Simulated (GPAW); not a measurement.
# Alpha-Al2Se3 ferroelectric layer monolayer: work function by functional and basis, part 3 of 3

How far do functional and basis move the work function of alpha-Al2Se3 ferroelectric layer monolayer? Where a layer proves gapped, the work function hangs on where the smearing puts the Fermi level, and the band edges take its place.

GPAW 26.7.0; GPAW, PAW setups; layer in a repeated cell with vacuum, relaxation of atoms and in-plane cell (the session's first sound run).

So far, upper work function (eV): step 3 (plane waves, PBE) 5.63; step 6 (RPBE) 5.54; step 7 (GPAW, PAW setups) 6.08; step 8 (revPBE) 5.54; step 9 (mode fd, grid spacing 0.18 Å, PBE, GPAW) 5.63.

**10. Atomic orbitals: mode = "lcao"**

Atom-centred orbitals end a few angstrom from the surface, which tests how much the density's tail matters.

Contents of run.py:

```python
import json
import numpy as np
from ase import Atoms
from gpaw import GPAW

slab = Atoms(
    ['Se', 'Al', 'Se', 'Al', 'Se'],
    positions=[
        [-0.00000, -0.00000, 7.00000],
        [-0.00000, 2.18803, 8.13295],
        [-0.00000, 2.18803, 10.46756],
        [1.89489, 1.09402, 12.04588],
        [0.00000, 0.00000, 13.27187]],
    cell=[[3.78978, -0.0, 0.0], [-1.89489, 3.28205, 0.0], [0.0, 0.0, 20.2719]],
    pbc=[True, True, False])

slab.calc = GPAW(mode='lcao', basis='dzp', h=0.18, xc='PBE', kpts={'size': (9, 9, 1), 'gamma': True},
                 occupations={'name': 'fermi-dirac', 'width': 0.05}, nbands='120%',
                 convergence={'density': 1e-05}, maxiter=200,
                 poissonsolver={'dipolelayer': 'xy'},
                 symmetry={'tolerance': 1e-3}, txt='slab.txt')
result = {}
energy = slab.get_potential_energy()
fermi = slab.calc.get_fermi_level()
v = slab.calc.get_electrostatic_potential().mean((0, 1)) - fermi
n = slab.calc.get_pseudo_density().mean((0, 1))
L = slab.cell[2, 2]
z = np.arange(len(v)) * L / len(v)
low, high = slab.positions[:, 2].min(), slab.positions[:, 2].max()
below, above = np.interp([low - 4.8, high + 4.8], z, v)
slopes = [np.interp(x, z, np.gradient(v, z)) for x in (low - 4.8, high + 4.8)]
eps = np.array([[slab.calc.get_eigenvalues(k, s) for k in range(len(slab.calc.get_ibz_k_points()))]
                for s in range(slab.calc.get_number_of_spins())]) - fermi
top, bottom = eps[eps < 0].max(), eps[eps > 0].min()
dipole = slab.get_dipole_moment()[2]
print(f'energy {energy:.4f} eV, Fermi level {fermi:.4f} eV, dipole {dipole:.5f} e A')
print(f'potential 4.8 A off the faces, from the Fermi level: lower {below:.4f} eV, upper {above:.4f} eV')
print(f'slope of the potential there: lower {slopes[0]:.5f}, upper {slopes[1]:.5f} eV/A')
print(f'nearest levels on the mesh: {top:.4f} and {bottom:.4f} eV')
print('magnetic moment', round(slab.get_magnetic_moment(), 3))
result.update(energy=energy, fermi=fermi, dipole=dipole, below=below, above=above, slopes=slopes, edges=[top, bottom],
              z=z.tolist(), v=v.tolist(), n=n.tolist(), positions=slab.positions.tolist(),
              forces=slab.get_forces(apply_constraint=False).tolist(), moments=slab.get_magnetic_moments().tolist())
json.dump(result, open('result.json', 'w'))
```

The run is started by

```console
OMP_NUM_THREADS=1 OPENBLAS_NUM_THREADS=1 python run.py
```

Wall time 98 s (1 thread of AMD EPYC 7R13 (Zen 3), shared host); peak memory 0.32 GiB.

Numbers from this step:

```yaml
dipole_along_the_normal: -0.1274 e·Å
levels_nearest_the_fermi_level_on_the_mesh: -0.8580, 0.8520 eV from the Fermi level
upper_work_function: 5.451 eV
lower_work_function: 3.597 eV
upper_ionisation_energy: 6.309 eV
```

The highest filled level lies 0.858 eV under the Fermi level, so the ionisation energy from the upper face is 5.451 + 0.858 = 6.309 eV, against 6.481 eV in the base run.

**11. All levels side by side**

Times are for 1 thread of AMD EPYC 7R13 (Zen 3), shared host. Results by setting:

```csv
no.,run,upper ionisation energy (eV),time,memory (GiB)
1,pw,6.481,30 s,0.2
2,optPBE vdW,6.722,45 s,0.36
3,LDA,6.690,32 s,0.2
4,RPBE,6.417,30 s,0.2
5,vdW DF2,6.851,58 s,0.36
6,revPBE,6.409,27 s,0.2
7,fd,6.480,1.9 min,0.55
8,lcao,6.309,98 s,0.32
```

**12. Side by side**

Results and costs are gathered.

This step: comparison of work functions, dipole and cost (GPAW 26.7.0).

Ladder, by row:

```csv
step,code,"work function, upper (eV)","work function, lower (eV)",dipole (e Å),wall time (s),peak memory (GiB),threads
pw,GPAW,5.632,3.877,-0.1205,30.39,0.2,1
optPBE-vdW,GPAW,5.831,4.041,-0.1229,44.67,0.36,1
LDA,GPAW,5.889,4.178,-0.1174,31.54,0.2,1
RPBE,GPAW,5.537,3.745,-0.1229,29.82,0.2,1
vdW-DF2,GPAW,6.079,4.313,-0.1211,57.72,0.36,1
revPBE,GPAW,5.536,3.752,-0.1224,27.32,0.2,1
fd,GPAW,5.631,3.876,-0.1206,116.4,0.55,1
lcao,GPAW,5.451,3.597,-0.1274,97.57,0.32,1
```

**13. A changed run**

One more run, with changed settings.

This step: GPAW, PAW setups; slab in vacuum (GPAW 26.7.0).

Edit run.py of step 10 so:

```diff
@@ -3,3 +3,3 @@
 from ase import Atoms
-from gpaw import GPAW
+from gpaw import GPAW, PW
 
@@ -16,5 +16,5 @@
 
-slab.calc = GPAW(mode='lcao', basis='dzp', h=0.18, xc='PBE', kpts={'size': (9, 9, 1), 'gamma': True},
-                 occupations={'name': 'fermi-dirac', 'width': 0.05}, nbands='120%',
-                 convergence={'density': 1e-05}, maxiter=200,
+slab.calc = GPAW(mode=PW(400), xc='pbe96', kpts={'size': (9, 9, 1), 'gamma': True},
+                 occupations={'name': 'fermi-dirac', 'width': 0.05}, nbands='200%',
+                 convergence={'density': 1e-05}, maxiter=75,
                  poissonsolver={'dipolelayer': 'xy'},
```

The job ended after 1.3 s (1 thread; peak memory 0.1 GiB).

The program refused the input before any cycle.

The program's message: “NameError: Unknown functional: pbe96.”

The change that led to it: xc = "pbe96".

**14. Summary of results**

- work function, upper and lower face (Fermi level placed in the gap by the smearing): 5.632 and 3.877 eV
- ionisation energy from the upper face (highest filled level on the mesh): 6.48 eV
- electron affinity from the upper face (lowest empty Kohn-Sham level on the mesh): 4.79 eV
- dipole along the normal: -0.120 e Å

**Reading.** With plane waves and PBE the ionisation energy from the upper face is 6.48 eV and the Kohn-Sham electron affinity 4.79 eV. The two faces differ by 1.8 eV, the step that the slab's dipole makes (e p/(ε0 A) gives 1.8 eV), so the dipole layer is needed. The levels nearest the Fermi level on the mesh lie 1.69 eV apart, so the slab is gapped there: the smearing puts the Fermi level inside the gap, and from either face the ionisation energy is the work function plus 0.85 eV. Both are Kohn-Sham levels on the mesh, and semilocal gaps are too small, so the affinity tends to come out too large and the ionisation energy too small. Work functions of a gapped slab move with the place of the Fermi level in the gap; over the runs without a planted fault the highest filled level on the mesh lies 6.31 (lcao) to 6.85 eV (vdW-DF2) under the upper vacuum level. The relaxation of atoms and cell ran in a fully periodic cell without the dipole layer, so the atoms of this polar layer felt a small spurious field. The layer's cell and atoms come from the relaxation; spin-orbit coupling and temperature are left out.

[Logs are printed without paths, hosts, clocks, repeated set-up lines and the standing remarks that a program may print on its own settings, such as how far it seeks lower states.]

[Hosts, paths, dates, database ids (printed as entryN), source tags and the programs' standing remarks are cut or masked in the printed files.]
